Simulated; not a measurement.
## MgI2 (model cell, started as fluorite): following an unstable mode

Wanted: the energy along a soft mode of MgI2 (model cell, started as fluorite) and the structure at the end.

Main program and level: unnamed code; DFT PBEsol, scalar-relativistic, plane waves, PAW.

The structure was built from a prototype and need not be the compound's stable phase.

### 1. Starting point

Symmetry: Fm-3m, No. 225, cubic system. Conventional cell: a = 7.415 Å, b = 7.415 Å, c = 7.415 Å, α = 90.00°, β = 90.00°, γ = 90.00°. Nearest to Mg lie 8 I at 3.21 Å. I has 4 Mg at 3.21 Å nearest. Farther neighbours and most contacts between anions are not listed.

### 2. Response at finite wavevector

The cell comes from relaxations at this level that are not shown. Stability and thermal properties need the whole zone. Linear response on a 2×2×2 q mesh gives force constants as far as a supercell of that size would, and the tensors from the zone-centre run are typed in so that the long-range dipole term is interpolated apart.

The input, input.yaml:

```yaml
crystal:
  lattice:
    - [0.0, 3.7074529804, 3.7074529804]
    - [3.7074529804, 0.0, 3.7074529804]
    - [3.7074529804, 3.7074529804, 0.0]
  atoms:
    - { symbol: Mg, position: [0.0, 0.0, 0.0] }
    - { symbol: I, position: [0.25, 0.25, 0.25] }
    - { symbol: I, position: [0.75, 0.75, 0.75] }
kpoints:
  mp_grid: { grid: [12, 12, 12] }
hamiltonian:
  xc: pbesol
scf:
  occupations: { method: fixed }
output:
  eigenvalues: true
phonons:
  method: dfpt
  qmesh: [2, 2, 2]
  temperatures: { t_max: 1000, t_step: 50 }
  qpath:
    path:
      - [[0.0, 0.0, 0.0], [0.5, 0.0, 0.5], [0.625, 0.25, 0.625]]
      - [[0.375, 0.375, 0.75], [0.0, 0.0, 0.0], [0.5, 0.5, 0.5], [0.5, 0.25, 0.75], [0.5, 0.0, 0.5]]
    npoints: 10
  non_analytic_term:
    high_frequency_dielectric_tensor: [[5.4922, 0.0, 0.0], [0.0, 5.4922, 0.0], [0.0, 0.0, 5.4922]]
    born_effective_charges:
      - { species: Mg, tensor: [[2.9083, 0.0, 0.0], [0.0, 2.9083, 0.0], [0.0, 0.0, 2.9083]] }
      - { species: I, tensor: [[-1.4541, 0.0, 0.0], [0.0, -1.4541, 0.0], [0.0, 0.0, -1.4541]] }
      - { species: I, tensor: [[-1.4541, 0.0, 0.0], [0.0, -1.4541, 0.0], [0.0, 0.0, -1.4541]] }
    source: "zone-centre run at this cell"
```

Launch:

```bash
> dft run input.yaml --threads 4 --pin off --max-ram 7168MiB --backend cpu --events-out ev --progress --plain --runs-dir out
```

Numbers of over 12 decimals in the logs are rounded to 6 here.

Output:

```text
Warning: phonons: the dynamical matrix that this run interpolates holds no multipole term above the dipole-dipole one, and a site of this crystal is no centre of inversion, so its interpolated transverse optical and acoustic branches and sound speeds can stay off near Gamma, and the density of states and the thermodynamics with them. What a run solves at a wave vector of phonons.qpoints, Gamma apart, where the deck admits one, is free of this, and under fd what a larger phonons.supercell samples
Engine: dft, x86_64-unknown-linux-gnu
Pseudopotentials: kind: paw
Pseudopotential: Mg, paw, valence charge 10, recommended cutoff 420 eV (normal), Mg.paw
Pseudopotential: I, paw, valence charge 17, recommended cutoff 420 eV (normal), I.paw
Functional definition: PBEsol
  exchange = pbesol_x
  correlation = pbesol_c
Crystal: 3 atoms, lattice volume = 101.919 Å³
Basis set: ecut = 420 eV, 1989 PW (Γ), exchange–correlation on 72×72×72 points (8 copies of the dense FFT grid, shifted against one another)
Bands: 27, of which v1, the nominal top of the filled ones, is band 22 counted from 1 (21 counted from 0)
Symmetry: 48 space group operations
k-points: 72 of 1728
Non-local potential: Mg, projectors of the file, l = 0: 3, l = 1: 2, l = 2: 1
Non-local potential: I, projectors of the file, l = 0: 2, l = 1: 2, l = 2: 2, l = 3: 2
PAW form: soft (Blöchl's): semilocal exchange-correlation on the pseudo side does not see the compensation charge
PAW frozen core: Mg, regenerated for the run's functional, and the local potential with it (the file was generated under x = pbe(κ = 0.804, μ = 0.219515), c = pbe(β = 0.066725))
PAW frozen core: I, regenerated for the run's functional, and the local potential with it (the file was generated under x = pbe(κ = 0.804, μ = 0.219515), c = pbe(β = 0.066725))
PAW one-centre angular grid: Mg, 110 points (default); XC on 64 Gauss nodes
PAW one-centre angular grid: I, 590 points (default); XC on 64 Gauss nodes
Initial density: superposition of atomic densities (neutral atoms: chi_scale 0, normalization atom), corrected by the library's trained network
Initial wavefunctions: pseudopotential atomic-orbital guess
Functional: x = pbesol(κ = 0.804, μ = 0.123457), c = pbesol(β = 0.046)
SCF iter   1: F=—  HF=-16778.578345 eV  |F-HF|=—  |Δ(HF+E_count)|=         —  Δρ=2.15e-3  dr2=2.94e-3  ethr=1.77e-3  ⟨swp⟩=5.2  Hψ=7415  notcnv=0  defer=193
preconditioner: auto → none  [insulator: Δε(μ)=0.654 eV  Ē_g=9.459 eV  n_scr=14 (ndim 8)  ℏωp=14.7 eV  f_vac=0.099  ε∞_Penn≈3.4]
SCF iter   2: F=—  HF=-16778.576796 eV  |F-HF|=—  |Δ(HF+E_count)|=   1.55e-3  Δρ=9.27e-4  dr2=5.58e-4  ethr=6.68e-6  ⟨swp⟩=2.8  Hψ=3397  notcnv=0  defer=211
SCF iter   3: F=—  HF=-16778.577032 eV  |F-HF|=—  |Δ(HF+E_count)|=   2.36e-4  Δρ=3.08e-4  dr2=1.39e-4  ethr=1.27e-6  ⟨swp⟩=2.0  Hψ=3535  notcnv=0  defer=210
SCF iter   4: F=—  HF=-16778.576995 eV  |F-HF|=—  |Δ(HF+E_count)|=   3.68e-5  Δρ=1.14e-4  dr2=7.80e-6  ethr=3.17e-7  ⟨swp⟩=2.8  Hψ=3122  notcnv=0  defer=210
SCF iter   5: F=—  HF=-16778.577004 eV  |F-HF|=—  |Δ(HF+E_count)|=   8.65e-6  Δρ=2.40e-5  dr2=1.14e-6  ethr=1.77e-8  ⟨swp⟩=2.0  Hψ=3404  notcnv=0  defer=203
SCF iter   6: F=—  HF=-16778.577005 eV  |F-HF|=—  |Δ(HF+E_count)|=   9.06e-7  Δρ=5.57e-6  dr2=6.79e-8  ethr=2.59e-9  ⟨swp⟩=3.0  Hψ=3171  notcnv=0  defer=195
SCF iter   7: F=—  HF=-16778.577005 eV  |F-HF|=—  |Δ(HF+E_count)|=   1.21e-8  Δρ=4.94e-7  dr2=3.67e-10  ethr=1.54e-10  ⟨swp⟩=2.0  Hψ=3384  notcnv=0  defer=195
SCF iter   8: F=—  HF=-16778.577005 eV  |F-HF|=—  |Δ(HF+E_count)|=  3.86e-10  Δρ=6.69e-8  dr2=1.05e-11  ethr=1.00e-12  ⟨swp⟩=2.8  Hψ=3461  notcnv=0  defer=195
SCF iter   9: F=-16778.577005 eV  HF=-16778.577005 eV  |F-HF|=7.28e-12  |Δ(HF+E_count)|=  7.28e-12  Δρ=7.45e-9  dr2=8.94e-14  ethr=1.00e-12  ⟨swp⟩=13.4  Hψ=11837  notcnv=0
SCF 1 converged in 9 iterations: F = -16778.577005 eV  dr2 = 8.94e-14
  greatest PAW one-centre occupation: 1.000 electrons in one spin orbital (limit 2), on the Mg atom at site 0 (counted from 0), in its partial waves of l = 0
NSCF: frozen V_eff on 72 k-points
NSCF: frozen V_eff on 163 k-points
DFPT response loops at q = (0, 0, 0) (fractional): preconditioner auto → Resta (q_TF=auto, 2.372 Å⁻¹)  ε∞=9.7 (no band partly filled); β = 1.00, the filter's whole step (`scf.mixing.beta` (0.50) is not read by the response loops at its default; to damp them type it under 1.00, their step now; it binds the ground state too); Broyden in place of MSR1
NSCF: frozen V_eff on 952 k-points
DFPT response loops at q = (0, 0, -0.5) (fractional): mixed as the last ones told, above
NSCF: frozen V_eff on 560 k-points
DFPT response loops at q = (0, -0.5, -0.5) (fractional): mixed as the last ones told, above
SCF converged after 9 iterations
Free energy (F): -16778.577005 eV
Harris-Foulkes:  -16778.577005 eV  (|F-HF|=7.28e-12)
Internal energy: -16778.577005 eV  (E = F + TS)
E sigma→0 (E₀):  -16778.577005 eV
Fermi energy:    6.206897 eV
--- Per-component energies (eV) ---
  E_band       = -1114.146121
  E_kinetic    = 454.909389
  E_local      = -5579.373993  (includes V_loc(G=0)·N_el)
  E_nonlocal   = -81.793054
  E_hartree    = 2624.444790
  E_xc         = -282.851443
  E_vxc        = -293.828846  (∫ρ·V_xc dr)
  E_paw        = -9755.334576  (= ΣΔE_a)
  E_vpaw       = -862.949196  (= ΣTr[D̂ρ^β])
  E_aug_tail   = 0.000018  (compensation charges beyond the density's cutoff)
  E_ewald      = -4159.461281
  E_core_change = 0.883146  (= ΣΔE_core)
  E_smearing   = -0.000000  (= −TS)
  E_closure    = -0.000000  (closes the sum)
  Σ components = -16778.577005   (vs F -16778.577005, Δ=0.00e0)
--- Band table (eV; the first three rows and the last of 72) ---
  k-point 0: bands = [... 18 lower, 3.0326, 5.0087, 5.0087, 5.0087, 6.8471, 9.1345, 9.1345, 9.1345, ... 1 higher]
  k-point 1: bands = [... 18 lower, 3.0446, 4.7664, 4.9359, 4.9359, 7.1526, 9.1827, 9.2123, 9.2123, ... 1 higher]
  k-point 2: bands = [... 18 lower, 3.0828, 4.3219, 4.7402, 4.7402, 7.7342, 9.4201, 9.4463, 9.4463, ... 1 higher]
  k-point 71: bands = [... 18 lower, 3.5908, 3.5908, 5.8471, 5.9929, 8.1056, 10.1377, 11.6131, 11.6131, ... 1 higher]
--- Phonons (Γ-DFPT): 2 representative perturbations + reference (Σ response iterations 6) ---
  ASR residual: 2.114e-5 → 0.000e0 eV/Å²; symmetrization residual: 1.336e-6 eV/Å²
  ASR residual per site (eV/Å²): 2.11e-5 2.07e-5 2.07e-5
  Γ frequencies (cm⁻¹): 0.00 0.00 0.00 41.90 41.90 41.90 84.32 84.32 84.32
--- Phonons (arbitrary-q DFPT): 3 irreducible q on the 2×2×2 mesh ---
  q = [0.0000, 0.0000, 0.0000] (star 1, of the zone-centre solve; hermiticity 1.58e-6, symmetrization 1.71e-11): -0.00 0.00 0.00 41.90 41.90 41.90 84.32 84.32 84.32
  q = [0.0000, 0.0000, -0.5000] (star 4, 2 solved perturbations on 476 of 1728 k-point pairs; hermiticity 2.45e-5, symmetrization 4.82e-6): -45.90 -45.90 43.91 70.85 70.85 72.06 72.06 75.88 129.93
  q = [0.0000, -0.5000, -0.5000] (star 3, 4 solved perturbations in 886 linear systems a pass and spin channel, the states on 280 of 1728 k-point pairs; hermiticity 1.13e-6, symmetrization 1.02e-8): -96.03 -61.89 -61.89 -57.47 -57.47 103.81 103.81 116.40 199.94
  sum rule: each row above includes the acoustic sum rule's correction from the zone centre's row sums; it moved no ω² by more than (0.49 cm⁻¹)²
  mesh force constants: q→R imaginary residual 1.36e-16; ASR residual 2.114e-5 → 0.000e0 eV/Å²; symmetrization residual 2.665e-15 eV/Å²
  interpolated dispersion: 63 rows × 9 modes
  density of states and harmonic sums: on the 16×16×16 q-mesh, interpolated from the force constants of a 2×2×2 supercell (with the dipole–dipole term of supplied tensors)
  largest difference from the sums on the solved wave vectors: F 7.43e-2 eV, S 8.93e-5 and C_V 1.50e-5 eV/K
  zero-point energy: 0.032211 eV/cell   skipped modes (ω ≤ 0): 439, of them read as no rigid motion or as one in doubt: 436 (3.075e0 modes/cell left out, lowest -96.03 cm⁻¹)   left out of the sums: 3.42e-1 of the cell's modes: C_V's classical limit lies that fraction below 3 k_B per atom; for a crystal, a wire or a layer, F and S can be off by more, and a phonons.interpolated_qmesh denser along its periods is the remedy for the sampling
```

The job ended after 99 s (4 threads of Intel Xeon Platinum 8488C (Sapphire Rapids), shared host; peak memory 2.9 GiB; 6.3 min of CPU time).

Numbers from this step:

```
gap on the k-mesh                                       : 0.6402 eV
volume per atom                                         : 33.97 Å³
sum-rule residual before enforcement                    : 2.11e-5 eV/Å²
lowest frequency on the path                            : -96.03 cm⁻¹
point group                                             : m-3m
highest frequency on the path or at a solved wavevector : 199.9 cm⁻¹
highest optical mode at the zone centre (no LO-TO term) : 84.32 cm⁻¹
lowest optical zone-centre mode                         : 41.9 cm⁻¹
lowest mode on the q mesh (acoustic modes at Γ apart)   : -96.03 cm⁻¹
```

Frequencies (cm⁻¹) solved at each irreducible wavevector; negative means imaginary. Frequencies by wavevector, by row:

```tsv
q in reciprocal lattice units	star	mode 1	mode 2	mode 3	mode 4	mode 5	mode 6	mode 7	mode 8	mode 9
0 0 0	1	0	0	0	41.9	41.9	41.9	84.3	84.3	84.3
0 0 -0.5	4	-45.9	-45.9	43.9	70.8	70.8	72.1	72.1	75.9	129.9
0 -0.5 -0.5	3	-96	-61.9	-61.9	-57.5	-57.5	103.8	103.8	116.4	199.9
```

Interpolated from a 2×2×2 q mesh, with the LO-TO term (at Γ the limit along the path; where Γ stands inside the path, tables give the limit on arrival). The phonon branches at the labelled points (cm⁻¹):

```tsv
point	branch 1	branch 2	branch 3	branch 4	branch 5	branch 6	branch 7	branch 8	branch 9
Γ	0	0	0	42	42	84	84	84	188
halfway	-61	-61	-34	-34	-20	85	98	98	188
X	-96	-62	-62	-58	-58	104	104	116	200
halfway	-93	-58	-57	-54	-44	102	103	116	189
U	-84	-43	-42	-42	37	98	101	116	158
jump to K	-84	-43	-42	-42	37	98	101	116	158
halfway	-46	-36	38	54	64	67	68	101	154
Γ	0	0	0	42	42	84	84	84	188
halfway	-14	-14	28	43	43	82	83	83	161
L	-46	-46	44	71	71	72	72	76	130
halfway	-55	-49	-44	62	65	86	96	105	126
W	-77	-76	-69	63	63	113	114	123	123
halfway	-90	-66	-64	-37	36	95	107	116	179
X	-96	-62	-62	-58	-58	104	104	116	200
```

The phonon branches as a text plot (rows in cm⁻¹):

```
    194 |**    *********              **                       **
    181 |  ****         *           **  ***                   *
    169 |                *       ***       *                 *
    157 |                 *     *           **              *
    144 |                      *              *
    132 |                  * **                *******     *
    120 |           *********                         ***********
    107 |        ****************                     ***********
     95 |   *****       ****     ***               *****    ***
     83 |***   *            ***   **************  *** *
     70 |  ****             ******              *********  **
     58 |   *              *   ***            **  ********** *
     46 |*   **              **  ********   ** ******
     33 | **              * ***** ****   ******    *
     21 | **             *  ***     *    ***                *
      9 |                            *  **          *
     -4 |**                          ***
    -16 |  **  *            *  *  ***       *       *        **
    -28 |    **         *  *     *           *     * *
    -41 |   *  **      * **     * **          ******* *
    -53 |    ** **********   *** *                   ***      ***
    -65 |      ********     *                          **********
    -78 |        *         *                             ***
    -90 |         *********                                 *****
         Γ           X  U|K            Γ         L        W     X
```

Symmetry leaves 3 wavevectors to solve. The lowest mode among them, the acoustic zeros apart, lies at q = (0, -0.5, -0.5) and is imaginary, 96.0i cm⁻¹, so the energy falls along it.

### 3. The mode frozen in, largest atomic shift 0 Å

The mode followed lies at q = (0, -0.5, -0.5) with frequency 61.9i cm⁻¹ and is 2-fold degenerate, one of the unstable modes though not the softest. At small amplitude the distorted cell has space group no. 64 by a symmetry search on the positions. The undistorted cell that holds it gives the zero of energy on the same k mesh.

System of this step: MgI2 (model cell, started as fluorite). It takes space group Fm-3m (No. 225, cubic). The conventional cell has a = 7.415 Å, b = 7.415 Å, c = 7.415 Å, α = 90.00°, β = 90.00°, γ = 90.00°. Nearest to Mg lie 8 I at 3.21 Å. Nearest to I lie 4 Mg at 3.21 Å. Farther neighbours and most contacts between anions are not listed.

The input, input.yaml:

```yaml
crystal:
  lattice:
    - [0.0, -3.7074529804, -3.7074529804]
    - [0.0, 3.7074529804, -3.7074529804]
    - [7.4149059608, 0.0, 0.0]
  atoms:
    - { symbol: Mg, position: [0.5, 0.5, 0.5] }
    - { symbol: Mg, position: [0.0, 0.0, 0.0] }
    - { symbol: I, position: [0.0, 0.5, 0.75] }
    - { symbol: I, position: [0.5, 0.0, 0.25] }
    - { symbol: I, position: [0.0, 0.5, 0.25] }
    - { symbol: I, position: [0.5, 0.0, 0.75] }
kpoints:
  mp_grid: { grid: [6, 6, 4] }
hamiltonian:
  xc: pbesol
scf:
  occupations: { method: gaussian, width: 0.02 }
output:
  forces: true
  stress: true
  eigenvalues: true
```

Output:

```text
[...]
Crystal: 6 atoms, lattice volume = 203.839 Å³
Basis set: ecut = 420 eV, 4001 PW (Γ), exchange–correlation on 72×72×100 points (8 copies of the dense FFT grid, shifted against one another)
Bands: 53, of which v1, the nominal top of the filled ones, is band 44 counted from 1 (43 counted from 0)
Symmetry: 32 space group operations
[...]
k-points: 30 of 144
[...]
k-point 0: bands = [... 40 lower, 5.0093, 5.6652, 5.6652, 6.2076, 6.8469, 7.1392, 9.1345, 9.1346, ... 4 higher]
  k-point 1: bands = [... 40 lower, 5.1039, 5.5625, 5.5625, 5.5667, 7.2491, 7.3927, 8.9778, 9.5585, ... 4 higher]
  k-point 2: bands = [... 40 lower, 5.3284, 5.3284, 5.3284, 5.3284, 7.4949, 7.4949, 9.2274, 9.2274, ... 4 higher]
  k-point 29: bands = [... 40 lower, 5.8477, 5.8477, 5.9935, 5.9935, 8.1056, 8.1056, 10.1379, 10.1379, ... 4 higher]
[key lines of the parts left out:]
SCF converged after 6 iterations
Free energy (F): -33557.151964 eV
Fermi energy:    6.527580 eV
P = ⅓ Tr σ = 0.0052 GPa (0.052 kbar)
```

The job ended after 2.9 s (4 threads; peak memory 0.71 GiB; 11 s of CPU time).

This step gave:

```
pressure                         : 0.005239 GPa
gap on the k-mesh                : 0.6393 eV
energy from the undistorted cell : 0 meV/atom
```

At this level the gap is 0.64 eV on the k-mesh of the self-consistent run, which can miss the band edges.

### 4. The mode frozen in, largest atomic shift 0.6 Å

The atoms are moved along the unstable eigenvector, the largest shift by 0.6 Å, with the cell fixed.

input.yaml, the sections that differ from step 3:

```yaml
crystal:
  lattice:
    - [0.0, -3.7074529804, -3.7074529804]
    - [0.0, 3.7074529804, -3.7074529804]
    - [7.4149059608, 0.0, 0.0]
  atoms:
    - { symbol: Mg, position: [0.5, 0.5, 0.5] }
    - { symbol: Mg, position: [0.0, 0.0, 0.0] }
    - { symbol: I, position: [-0.0809180862, 0.5809180862, 0.75] }
    - { symbol: I, position: [0.5809180862, -0.0809180862, 0.25] }
    - { symbol: I, position: [0.0809180862, 0.4190819138, 0.25] }
    - { symbol: I, position: [0.4190819138, 0.0809180862, 0.75] }
# kpoints, hamiltonian, scf, output: as in step 3
```

Output:

```text
[...]
Crystal: 6 atoms, lattice volume = 203.839 Å³
Basis set: ecut = 420 eV, 4001 PW (Γ), exchange–correlation on 72×72×100 points (8 copies of the dense FFT grid, shifted against one another)
Bands: 53, of which v1, the nominal top of the filled ones, is band 44 counted from 1 (43 counted from 0)
Symmetry: 8 space group operations
[...]
k-points: 39 of 144
[...]
k-point 0: bands = [... 40 lower, 5.1260, 5.3955, 5.4383, 5.5000, 7.0964, 7.8676, 8.6380, 8.9714, ... 4 higher]
  k-point 1: bands = [... 40 lower, 5.1701, 5.3848, 5.3891, 5.4292, 7.6151, 7.7342, 8.6438, 9.3241, ... 4 higher]
  k-point 2: bands = [... 40 lower, 5.2763, 5.2763, 5.3336, 5.3336, 7.7085, 7.7085, 9.1851, 9.1851, ... 4 higher]
  k-point 38: bands = [... 40 lower, 5.7925, 5.7925, 5.8819, 5.8819, 7.8934, 7.8934, 9.8314, 9.8314, ... 4 higher]
[key lines of the parts left out:]
SCF converged after 6 iterations
Free energy (F): -33557.610397 eV
Fermi energy:    6.523679 eV
P = ⅓ Tr σ = 0.7774 GPa (7.774 kbar)
```

Elapsed: 3.3 s, on 4 threads; peak memory 0.75 GiB.

Numbers from this step:

```
pressure                         : 0.7774 GPa
gap on the k-mesh                : 1.063 eV
energy from the undistorted cell : -76.41 meV/atom
```

The energy, extrapolated to zero smearing, is -76.41 meV/atom against the undistorted cell.

The run ends at a pressure of 0.78 GPa, with forces up to 0.037 eV/Å.

### 5. Energy along the mode, all amplitudes (two of the runs are shown above)

An imaginary frequency means negative curvature, so the energy should fall and then rise again as anharmonic terms take over.

This step gave:

| Item | Value |
| --- | --- |
| depth at the lowest point sampled | 76.41 meV/atom |
| largest atomic shift at that point | 0.6 Å |

The energy from the parent by largest atomic shift:

```tsv
largest atomic shift (Å)	energy from the parent (meV/atom)
0.000	0
0.040	-0.961
0.080	-3.76
0.140	-10.9
0.220	-24.2
0.320	-43.0
0.450	-64.2
0.600	-76.4
```

Displacement at unit largest shift by atom:

```tsv
atom	x (Å)	y (Å)	z (Å)	size
Mg1	0.00	0.00	0.00	0.00
Mg2	0.00	0.00	0.00	0.00
I3	0.00	1.00	0.00	1.00
I4	0.00	-1.00	0.00	1.00
I5	0.00	-1.00	0.00	1.00
I6	0.00	1.00	0.00	1.00
```

The lowest of the steps tried is the last one, at 0.6 Å, 76.4 meV/atom below the parent; the bottom of the well need not coincide with a step.

[end of part 1 of 2]

[Logs are printed without paths, hosts, clocks, repeated set-up lines and the standing remarks that a program may print on its own settings, such as how far it seeks lower states.]

[Hosts, paths, dates, database ids (printed as entryN), source tags and the programs' standing remarks are cut or masked in the printed files.]
